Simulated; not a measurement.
**Charge state +2 of Si_i (6-fold void) in SiC (F-43m)**

Aim: the structure, spin and electronic states of Si_i (6-fold void) in SiC (F-43m) with charge +2. The model is a cell of 54 host atoms with 1 Si put in.

Main program and level: unnamed code; plane-wave PAW DFT, r2SCAN; relaxation and single points of a defect supercell at fixed charge in a uniform background.

## 1. Starting point

The cell holds 55 atoms: 28 Si and 27 C. Its edges and angles: a = 9.242 Å, b = 9.242 Å, c = 9.242 Å, α = 60.0°, β = 60.0°, γ = 60.0°. It derives from SiC (space group F-43m). Nearest the centre at fractional (0.208, 0.208, 0.708): Si55 at 0.00 Å, C6 at 1.81 Å, Si23 at 1.81 Å, Si11 at 1.81 Å, C24 at 1.81 Å, C12 at 1.81 Å, Si29 at 1.81 Å, C10 at 2.83 Å. The cell carries charge +2.

Structure file:

```xyz
55
Lattice="0.0000 6.5348 6.5348 6.5348 0.0000 6.5348 6.5348 6.5348 0.0000" Properties=species:S:1:pos:R:3 pbc="T T T"
Si    0.0000    0.0000    0.0000
C     1.0891    1.0891    1.0891
Si    2.1783    2.1783    0.0000
C     3.2674    3.2674    1.0891
Si    4.3566    4.3566    0.0000
C     5.4457    5.4457    1.0891
Si    2.1783    0.0000    2.1783
C     3.2674    1.0891    3.2674
Si    4.3566    2.1783    2.1783
C     5.4457    3.2674    3.2674
Si    6.5348    4.3566    2.1783
C     7.6240    5.4457    3.2674
Si    4.3566    0.0000    4.3566
C     5.4457    1.0891    5.4457
Si    6.5348    2.1783    4.3566
C     7.6240    3.2674    5.4457
Si    8.7131    4.3566    4.3566
C     9.8023    5.4457    5.4457
Si    0.0000    2.1783    2.1783
C     1.0891    3.2674    3.2674
Si    2.1783    4.3566    2.1783
C     3.2674    5.4457    3.2674
Si    4.3566    6.5348    2.1783
C     5.4457    7.6240    3.2674
Si    2.1783    2.1783    4.3566
C     3.2674    3.2674    5.4457
Si    4.3566    4.3566    4.3566
C     5.4457    5.4457    5.4457
Si    6.5348    6.5348    4.3566
C     7.6240    7.6240    5.4457
Si    4.3566    2.1783    6.5348
C     5.4457    3.2674    7.6240
Si    6.5348    4.3566    6.5348
C     7.6240    5.4457    7.6240
Si    8.7131    6.5348    6.5348
C     9.8023    7.6240    7.6240
Si    0.0000    4.3566    4.3566
C     1.0891    5.4457    5.4457
Si    2.1783    6.5348    4.3566
C     3.2674    7.6240    5.4457
Si    4.3566    8.7131    4.3566
C     5.4457    9.8023    5.4457
Si    2.1783    4.3566    6.5348
C     3.2674    5.4457    7.6240
Si    4.3566    6.5348    6.5348
C     5.4457    7.6240    7.6240
Si    6.5348    8.7131    6.5348
C     7.6240    9.8023    7.6240
Si    4.3566    4.3566    8.7131
C     5.4457    5.4457    9.8023
Si    6.5348    6.5348    8.7131
C     7.6240    7.6240    9.8023
Si    8.7131    8.7131    8.7131
C     9.8023    9.8023    9.8023
Si    5.9903    5.9903    2.7228
```

The host's dielectric constants go in as inputs: 7.01 for the electrons alone, 10.34 with the ions, computed on the host (DFPT, PBEsol, on the LDA cell), and a cell off the functional's own equilibrium shifts the ionic part.

The cell's shortest repeat is 9.2 Å.

## 2. Relaxing the atoms, r2SCAN

Random displacements of about 0.05 Å break the site symmetry at the start, so that the relaxation can reach a distorted minimum if there is one. Forces are taken on a 2×2×2 shifted mesh. The cell holds 2 electrons fewer than the neutral one, with a uniform background that keeps it neutral on the whole.

The input, qp2.relax/input.yaml:

```yaml
crystal:
  lattice:
    - [0.0, 2.17828075, 2.17828075]
    - [2.17828075, 0.0, 2.17828075]
    - [2.17828075, 2.17828075, 0.0]
  atoms:
    - { symbol: Si, position: [0.0, 0.0, 0.0] }
    - { symbol: C, position: [0.25, 0.25, 0.25] }
  supercell: [3, 3, 3]
  defects:
    - { interstitial: { symbol: Si, position: [0.208333, 0.208333, 0.708333] } }
total_charge: 2
basis:
  ecutwfc: 500
  xc_grid: 2
hamiltonian:
  xc: r2scan
kpoints:
  mp_grid: { grid: [2, 2, 2], shift: [0.5, 0.5, 0.5] }
scf:
  occupations: { method: fixed }
  max_iter: 80
output:
  forces: true
  charged_corrections: { epsilon: 7.01, static_epsilon: 10.34 }
relax:
  f_tol: 0.02
  max_steps: 80
  random_displacement: { amplitude: 0.05, seed: 3415 }
checkpoint:
  write: "../qp2.relax.run"
  compress: false
  write_wavefunctions: true
  write_every: 100000
```

Started as:

```console
$ dft run input.yaml --threads 4 --pin off --max-ram 7536MiB --backend cpu --events-out ev --progress --plain --runs-dir out
```

Numbers of over 12 decimals in the logs are rounded to 6 here.

The program printed:

```text
[... repeated set-up lines and file paths are left out, and long positions are rounded to six places ...]
Engine: dft, aarch64-unknown-linux-gnu
Pseudopotentials: kind: paw
Pseudopotential: Si, paw, valence charge 4, recommended cutoff 500 eV (meta_gga), Si.paw
Pseudopotential: C, paw, valence charge 4, recommended cutoff 500 eV (meta_gga), C.paw
Functional definition: r2SCAN
  parameter k0 = 0.174
  parameter k1 = 0.065
  parameter a1 = 4.9479
  exchange = r2scan_x(k0 = k0, k1 = k1, a1 = a1)
  correlation = r2scan_c
Crystal: 55 atoms, lattice volume = 558.130 Å³
Basis set: ecut = 500 eV, 14163 PW (Γ), exchange–correlation on 144×144×144 points (8 copies of the dense FFT grid, shifted against one another)
Bands: 164, of which v1, the nominal top of the filled ones, is band 109 counted from 1 (108 counted from 0)
Symmetry: 1 space group operations
k-points: 4 of 8 (time reversal used)
Non-local potential: Si, projectors of the file, l = 0: 2, l = 1: 2, l = 2: 2
Non-local potential: C, projectors of the file, l = 0: 2, l = 1: 2, l = 2: 1
PAW form: soft (Blöchl's): semilocal exchange-correlation on the pseudo side does not see the compensation charge
PAW frozen core: Si, regenerated for the run's functional (the file was generated under x = pbe(κ = 0.804, μ = 0.219515), c = pbe(β = 0.066725))
PAW frozen core: C, regenerated for the run's functional (the file was generated under x = pbe(κ = 0.804, μ = 0.219515), c = pbe(β = 0.066725))
PAW one-centre angular grid: Si, 302 points (default); XC on 160 Gauss nodes
PAW one-centre angular grid: C, 302 points (default); XC on 239 of its mesh's 2573 points in the sphere
Initial density: superposition of atomic densities (neutral atoms scaled as one to the charged cell's electrons: chi_scale 0, normalization atom), corrected by the library's trained network
Initial wavefunctions: pseudopotential atomic-orbital guess
Functional: x = r2scan, c = r2scan; τ floored in thin density (d = 2e-4 eV/Å³)
SCF iter   1: F=—  HF=-24708.125991 eV  |F-HF|=—  |Δ(HF+E_count)|=         —  Δρ=1.06e-2  dr2=1.10e0  dr2_τ=5.54e0  ethr=1.77e-3  ⟨swp⟩=5.0  Hψ=2336  notcnv=0  defer=211
preconditioner: auto → Resta (q_TF=auto, 2.333 Å⁻¹)  ε∞=4.3  [insulator: Δε(μ)=1.296 eV  Ē_g=12.816 eV  n_scr=112 (ndim 8)  ℏωp=23.2 eV  f_vac=0.000  ε∞_Penn≈4.3]
SCF iter   2: F=—  HF=-24709.102741 eV  |F-HF|=—  |Δ(HF+E_count)|=   9.77e-1  Δρ=6.36e-3  dr2=2.61e-1  dr2_τ=5.67e-3  ethr=5.06e-4  ⟨swp⟩=2.8  Hψ=1073  notcnv=0  defer=212
SCF iter   3: F=—  HF=-24709.074744 eV  |F-HF|=—  |Δ(HF+E_count)|=   2.80e-2  Δρ=1.24e-3  dr2=1.12e-2  dr2_τ=9.90e-4  ethr=1.20e-4  ⟨swp⟩=3.0  Hψ=909  notcnv=0  defer=212
SCF iter   4: F=—  HF=-24709.074803 eV  |F-HF|=—  |Δ(HF+E_count)|=   5.90e-5  Δρ=3.44e-4  dr2=6.76e-4  dr2_τ=5.39e-5  ethr=5.15e-6  ⟨swp⟩=3.0  Hψ=909  notcnv=0  defer=212
SCF iter   5: F=—  HF=-24709.074765 eV  |F-HF|=—  |Δ(HF+E_count)|=   3.77e-5  Δρ=1.10e-4  dr2=5.71e-5  dr2_τ=2.54e-6  ethr=3.10e-7  ⟨swp⟩=2.0  Hψ=1092  notcnv=0  defer=212
SCF iter   6: F=-24709.074801 eV  HF=-24709.074802 eV  |F-HF|=1.48e-6  |Δ(HF+E_count)|=   3.72e-5  Δρ=2.48e-5  dr2=3.88e-6  dr2_τ=6.09e-7  ethr=4.59e-9  ⟨swp⟩=4.0  Hψ=1980  notcnv=0
SCF 1 converged in 6 iterations: F = -24709.074801 eV  dr2 = 3.88e-6
  greatest PAW one-centre occupation: 0.769 electrons in one spin orbital (limit 2), on the Si atom at site 54 (counted from 0), in its partial waves of l = 0
relax step   1: F+E_penalty+E_count = -24709.07480085 eV  Δ(F+E_penalty+E_count) = +0.000e0 eV  max|allowed force component| = 1.622e1 eV/Å  Δτ_max = 0.0000 Å  (6 SCF iters, dr2 threshold 1.00e-5 eV, accepted)
[... the SCF cycles and remarks between the steps are left out from here to the last step ...]
relax step   2: F+E_penalty+E_count = -24716.24923991 eV  Δ(F+E_penalty+E_count) = -7.174e0 eV  max|allowed force component| = 5.647e0 eV/Å  Δτ_max = 0.1962 Å  (6 SCF iters, dr2 threshold 1.00e-4 eV, accepted)
relax step   3: F+E_penalty+E_count = -24717.90032633 eV  Δ(F+E_penalty+E_count) = -1.651e0 eV  max|allowed force component| = 1.511e0 eV/Å  Δτ_max = 0.2000 Å  (6 SCF iters, dr2 threshold 1.00e-4 eV, accepted)
relax step   4: F+E_penalty+E_count = -24718.33200430 eV  Δ(F+E_penalty+E_count) = -4.317e-1 eV  max|allowed force component| = 1.164e0 eV/Å  Δτ_max = 0.2000 Å  (5 SCF iters, dr2 threshold 1.00e-4 eV, accepted)
relax step   5: F+E_penalty+E_count = -24718.74267935 eV  Δ(F+E_penalty+E_count) = -4.107e-1 eV  max|allowed force component| = 1.180e0 eV/Å  Δτ_max = 0.1950 Å  (6 SCF iters, dr2 threshold 9.70e-5 eV, accepted)
relax step   6: F+E_penalty+E_count = -24719.21772289 eV  Δ(F+E_penalty+E_count) = -4.750e-1 eV  max|allowed force component| = 1.088e0 eV/Å  Δτ_max = 0.2000 Å  (6 SCF iters, dr2 threshold 1.00e-4 eV, accepted)
relax step   7: F+E_penalty+E_count = -24719.51214162 eV  Δ(F+E_penalty+E_count) = -2.944e-1 eV  max|allowed force component| = 3.057e-1 eV/Å  Δτ_max = 0.1667 Å  (6 SCF iters, dr2 threshold 1.00e-4 eV, accepted)
relax step   8: F+E_penalty+E_count = -24719.29323316 eV  Δ(F+E_penalty+E_count) = +2.189e-1 eV  max|allowed force component| = 1.059e0 eV/Å  Δτ_max = 0.0704 Å  (5 SCF iters, dr2 threshold 7.37e-6 eV, rejected (line search))
relax step   9: F+E_penalty+E_count = -24719.52296113 eV  Δ(F+E_penalty+E_count) = -1.082e-2 eV  max|allowed force component| = 1.031e-1 eV/Å  Δτ_max = 0.0202 Å  (7 SCF iters, accepted)
relax step  10: F+E_penalty+E_count = -24719.52454989 eV  Δ(F+E_penalty+E_count) = -1.589e-3 eV  max|allowed force component| = 9.941e-2 eV/Å  Δτ_max = 0.0093 Å  (5 SCF iters, dr2 threshold 8.40e-7 eV, accepted)
relax step  11: F+E_penalty+E_count = -24719.52654904 eV  Δ(F+E_penalty+E_count) = -1.999e-3 eV  max|allowed force component| = 2.326e-2 eV/Å  Δτ_max = 0.0036 Å  (4 SCF iters, dr2 threshold 1.12e-6 eV, accepted)
SCF iter   1: F=—  HF=-24719.526863 eV  |F-HF|=—  |Δ(HF+E_count)|=         —  Δρ=8.97e-5  dr2=4.92e-5  dr2_τ=2.88e-5  ethr=2.75e-7  ⟨swp⟩=4.2  Hψ=1301  notcnv=0  defer=212
SCF iter   2: F=—  HF=-24719.526611 eV  |F-HF|=—  |Δ(HF+E_count)|=   2.52e-4  Δρ=4.54e-5  dr2=9.57e-6  dr2_τ=1.63e-7  ethr=2.25e-8  ⟨swp⟩=2.2  Hψ=980  notcnv=0  defer=196
SCF iter   3: F=—  HF=-24719.526610 eV  |F-HF|=—  |Δ(HF+E_count)|=   8.66e-7  Δρ=9.57e-6  dr2=4.00e-7  dr2_τ=2.16e-8  ethr=4.39e-9  ⟨swp⟩=2.0  Hψ=788  notcnv=0  defer=196
SCF iter   4: F=-24719.526611 eV  HF=-24719.526611 eV  |F-HF|=3.44e-9  |Δ(HF+E_count)|=   1.13e-7  Δρ=2.17e-6  dr2=2.33e-8  dr2_τ=2.01e-9  ethr=4.59e-11  ⟨swp⟩=4.0  Hψ=1980  notcnv=0
SCF 12 converged in 4 iterations: F = -24719.526611 eV  dr2 = 2.33e-8
relax step  12: F+E_penalty+E_count = -24719.52661054 eV  Δ(F+E_penalty+E_count) = -6.150e-5 eV  max|allowed force component| = 8.015e-3 eV/Å  Δτ_max = 0.0017 Å  (4 SCF iters, accepted)
NSCF: frozen V_eff on 4 k-points
the band table was solved once a step of the walk had ended and its energy, with any forces and stress, was formed, with the checks that follow a solve (3777 applications of the Hamiltonian). They found nothing against the state; [...]
iter 1 solved again at ethr=1.07e-11 eV; its pass at ethr=3.10e-3 eV (dr2=2.33e-8 eV) is discarded
SCF iter   1: F=—  HF=-24719.526611 eV  |F-HF|=—  |Δ(HF+E_count)|=         —  Δρ=2.17e-6  dr2=2.33e-8  dr2_τ=2.01e-9  ethr=1.07e-11  ⟨swp⟩=1.0  Hψ=1828  notcnv=0
SCF iter   2: F=-24719.526611 eV  HF=-24719.526611 eV  |F-HF|=3.17e-9  |Δ(HF+E_count)|=   5.40e-9  Δρ=1.25e-6  dr2=6.90e-9  dr2_τ=1.80e-10  ethr=1.07e-11  ⟨swp⟩=3.0  Hψ=1544  notcnv=0
SCF 13 converged in 2 iterations: F = -24719.526611 eV  dr2 = 6.90e-9
NSCF: frozen V_eff on 4 k-points
the band table was solved once a step of the walk had ended and its energy, with any forces and stress, was formed, with the checks that follow a solve (2381 applications of the Hamiltonian). They found nothing against the state; [...]
SCF converged after 2 iterations
Free energy (F): -24719.526611 eV
Harris-Foulkes:  -24719.526611 eV  (|F-HF|=3.17e-9)
Internal energy: -24719.526611 eV  (E = F + TS)
E sigma→0 (E₀):  -24719.526611 eV
Fermi energy:    12.010670 eV
--- Per-component energies (eV) ---
  E_band       = 735.571959
  E_kinetic    = 3705.771131
  E_local      = -2781.373109  (includes V_loc(G=0)·N_el)
  E_nonlocal   = 1377.405950
  E_hartree    = 882.774503
  E_xc         = -2775.135992
  E_vxc        = -3236.308085  (∫ρ·V_xc dr)
  E_paw        = -17265.762161  (= ΣΔE_a)
  E_vpaw       = -247.689200  (= ΣTr[D̂ρ^β])
  E_aug_tail   = 0.000230  (compensation charges beyond the density's cutoff)
  E_vtau       = 152.215961  (kinetic-family band-sum trace: ∫τ·v_τ [+ j·A + Jᵃ·Aᵃ] dr)
  E_ewald      = -7860.398148
  E_core_change = -2.809014  (= ΣΔE_core)
  E_smearing   = -0.000000  (= −TS)
  E_closure    = -0.000000  (closes the sum)
  E_deformation_potential = 37.082889  (in the stress; not in F)
  Σ components = -24719.526611   (vs F -24719.526611, Δ=0.00e0)
--- Forces (eV/Å), atoms counted from 1 ---
  atom   1  Si    -0.00008579     0.00010251     0.00083491
  atom   2  C      0.00154172     0.00170482     0.00032868
  [... 3 atoms left out ...]
  atom   6  C      0.00097388     0.00098351    -0.00320198
  [... 3 atoms left out ...]
  atom  10  C      0.00014895     0.00077404     0.00056304
  atom  11  Si    -0.00104993     0.00078928     0.00319535
  atom  12  C      0.00518925     0.00140681     0.00169487
  [... 9 atoms left out ...]
  atom  22  C      0.00033545     0.00064392     0.00069448
  atom  23  Si     0.00069075    -0.00080019     0.00280351
  atom  24  C      0.00192413     0.00525752     0.00186216
  [... 2 atoms left out ...]
  atom  27  Si     0.00211793     0.00199485     0.00038589
  [... 1 atom left out ...]
  atom  29  Si    -0.00263044    -0.00197525    -0.00387685
  [... 25 atoms left out ...]
  atom  55  Si    -0.00797877    -0.00610449     0.00307730
  max |Σ_I F_I| component: 6.62e-3 eV/Å
--- Charged-cell corrections in eV (Makov–Payne, q = +2.000 e, ε = 10.340) ---
  F (periodic)     = -24719.526611  (uncorrected; the corrections below are reported, never added to it)
  E_corr1          = +0.977063  (monopole, q²α_M/2εL)
  F Makov-Payne    = -24718.549548  (F + E_corr1; no measured alignment; for a localised charge, not one spread in a band: unchecked)
  no potential alignment in this run, which stands beside a crystal: run the host's input off dft write-host-input, and read the two finished runs by dft place-levels (neither reads a slab, a wire or a sheet, whose cell leaves a vacuum)
--- Band table (eV) ---
  k-point 0: bands = ["-7.4236", "-5.9115", "-5.1553", "-4.9443", [... 156 left out ...] "18.4425", "18.4425", "18.5907", "18.6306"]
  k-point 1: bands = ["-7.3601", "-5.9067", "-5.5242", "-5.1732", [... 156 left out ...] "18.2243", "18.2604", "18.3189", "18.3822"]
  [... further k-points left out ...]
--- Relaxed structure (12 steps of the walk, 11 accepted, 0 SCFs on fresh bases) ---
  F+E_penalty+E_count = -24719.52661054 eV   max|allowed force component| = 8.015e-3 eV/Å
  atoms:
    - { symbol: Si, position: [-0.014172, -0.014915, 0.015470] }
    - { symbol: C, position: [0.086300, 0.085557, 0.076047] }
    [... 3 atoms left out ...]
    - { symbol: C, position: [0.086773, 0.086032, 0.751055] }
    [... 3 atoms left out ...]
    - { symbol: C, position: [0.085472, 0.418502, 0.410829] }
    - { symbol: Si, position: [-0.014171, 0.350403, 0.650151] }
    - { symbol: C, position: [0.086317, 0.410962, 0.750596] }
    [... 9 atoms left out ...]
    - { symbol: C, position: [0.419244, 0.084729, 0.410831] }
    - { symbol: Si, position: [0.351143, -0.014912, 0.650154] }
    - { symbol: C, position: [0.411700, 0.085573, 0.750596] }
    [... 2 atoms left out ...]
    - { symbol: Si, position: [0.334742, 0.333995, 0.330122] }
    [... 1 atom left out ...]
    - { symbol: Si, position: [0.348337, 0.347594, 0.651091] }
    [... 25 atoms left out ...]
    - { symbol: Si, position: [0.167679, 0.166951, 0.832074] }
```

Elapsed: 3.4 min, on 4 threads of Arm Neoverse V2, shared host; peak memory 2.8 GiB; 13 min of CPU time.

Step by step:

| step | energy less that of the first step (eV) | largest force component (eV/Å) |
| --- | --- | --- |
| 1 | 0.0000 | 16.2234 |
| 2 | -7.1744 | 5.6468 |
| 3 | -8.8255 | 1.5111 |
| 4 | -9.2572 | 1.1636 |
| 5 | -9.6679 | 1.1804 |
| 6 | -10.1429 | 1.0879 |
| 7 | -10.4373 | 0.3057 |
| 8 | -10.2184 | 1.0589 |
| 9 | -10.4482 | 0.1031 |
| 10 | -10.4497 | 0.0994 |
| 11 | -10.4517 | 0.0233 |
| 12 | -10.4518 | 0.0080 |

Relaxation step 8 was tried and not accepted.

The atoms that moved most (Å, from the sites as typed, ahead of the random displacement, the mean shift of all atoms taken out):

| atom | dx | dy | dz | length |
| --- | --- | --- | --- | --- |
| Si55 | 0.537 | 0.537 | -0.533 | 0.928 |
| Si11 | 0.002 | -0.207 | 0.022 | 0.208 |
| Si23 | -0.207 | 0.002 | 0.022 | 0.208 |
| Si29 | -0.010 | -0.010 | 0.194 | 0.195 |
| Si1 | 0.002 | 0.002 | -0.187 | 0.187 |
| Si7 | 0.174 | -0.010 | 0.010 | 0.175 |
| Si19 | -0.010 | 0.174 | 0.010 | 0.175 |
| Si41 | -0.050 | 0.020 | 0.040 | 0.067 |

The largest force component ends at 0.0080 eV/Å, within the tolerance of 0.02 eV/Å. The energy fell by 10.45 eV, counted from the randomly displaced start.

Neighbours of Si55 at the end:

| atom | distance (Å) |
| --- | --- |
| C6 | 1.832 |
| C2 | 1.841 |
| C12 | 1.841 |
| C24 | 1.841 |
| Si7 | 2.361 |
| Si19 | 2.361 |
| Si29 | 2.361 |
| Si1 | 2.377 |
| Si11 | 2.377 |
| Si23 | 2.377 |

Among the atoms that came to bonding distance: Si1–Si55 2.38 Å (from 2.83); C2–Si55 1.84 Å (from 2.83); Si7–Si55 2.36 Å (from 2.83).

(Continued in part 2 of 2.)

[Logs are printed without paths, hosts, clocks, repeated set-up lines and the standing remarks that a program may print on its own settings, such as how far it seeks lower states.]

[Hosts, paths, dates, database ids (printed as entryN), source tags and the programs' standing remarks are cut or masked in the printed files.]

[A defect's name tells the site on which it was built; relaxed atoms can leave that site.]

[For some hosts the program warned that the k-mesh of the response run may be too coarse for force constants and the static dielectric constant; such warnings are not shown here.]
